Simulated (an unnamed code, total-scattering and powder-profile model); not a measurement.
# Cell from a noisy scan: Li2ScBr4

Simulated profile: kinematic lines, pseudo-Voigt shape with a Gaussian part from the instrument and a Lorentzian part 0.9λ/(D cos θ) + 4ε tan θ from the sample; no absorption or asymmetry.

Set-up: Cu Kα1+Kα2 X-rays, λ = 1.5406 Å (Kα1); 10° to 45° in steps of 0.02°; instrument width H² = U tan²θ + V tan θ + W with U = 0.0162, V = -0.00205, W = 0.00928 deg²; strongest peak 100000 counts, Poisson noise, background 1 % of it at low angle. The phase is pure Li2ScBr4. The structure is made up (other elements in a known structure type) and was relaxed with DFT (PBE) in that symmetry; it need not be stable. Peaks picked from the smoothed scan:

```tsv
2θ (°)	height	FWHM (°)
14.946	4.2	0.131
20.749	3.4	0.143
21.187	1.0	0.145
25.664	100.0	0.150
28.846	11.5	0.157
30.145	20.5	0.161
32.636	0.9	0.171
33.510	1.3	0.172
36.059	1.0	0.174
36.868	1.1	0.188
42.197	25.2	0.198
43.139	11.9	0.197
```

Picked widths are read at half the prominence, so those of peaks with close neighbours or at the end of the range are artefacts. Each line has a Kα2 partner, which isn't picked apart here.

**Task.** Index the well-separated peaks and refine the cell.

On tetragonal axes (1/d² = (h² + k²)/a² + l²/c²) the peaks free of neighbours at other d are 14.946° = 100, 20.749° = 101, 25.664° = 111, 28.846° = 002, 30.145° = 200, 42.197° = 202, 43.139° = 220. Least squares on the picked positions gives a = 5.9256 Å, c = 6.1856 Å, r.m.s. 0.0063° in 2θ. The other picked peaks are weak, overlap or lie at the end of the range, and are left out of the fit. Where Kα1 and Kα2 aren't resolved the maximum lies above the Kα1 position, which biases the cell low.

The simulation used a = 5.9274 Å, c = 6.1885 Å in P-42m, with crystallites of 200 nm; 15 lines above 0.2 % of the strongest lie in the range and 12 maxima were picked. The fitted edges miss the true ones by up to 0.0029 Å.

In the true structure no condition holds for general hkl: the lattice is primitive. The space group sets no further condition on zones or rows. Absences alone leave P4, P-4, P4/m, P422, P4mm, P-42m, P-4m2 and P4/mmm; intensities must choose among them. The listed lines don't settle it: they also obey conditions that the true group lacks (for one, 00l: l=2n), since the lines that break them are weak, overlapped or out of range. Groups such as P4_2, P4_2/m and P4_222, each with conditions of its own, can't be excluded from this list.

The run (unnamed code, cell relaxation, PBE, Li2ScBr4, 7 atoms, k-mesh 5×5×4, cutoff 420 eV) took 12 s on 4 threads of Intel Xeon 6975P-C (Granite Rapids), shared host.

[Logs are printed without paths, hosts, clocks, repeated set-up lines and the standing remarks that a program may print on its own settings, such as how far it seeks lower states.]

[A formula made up here can match a known compound.]
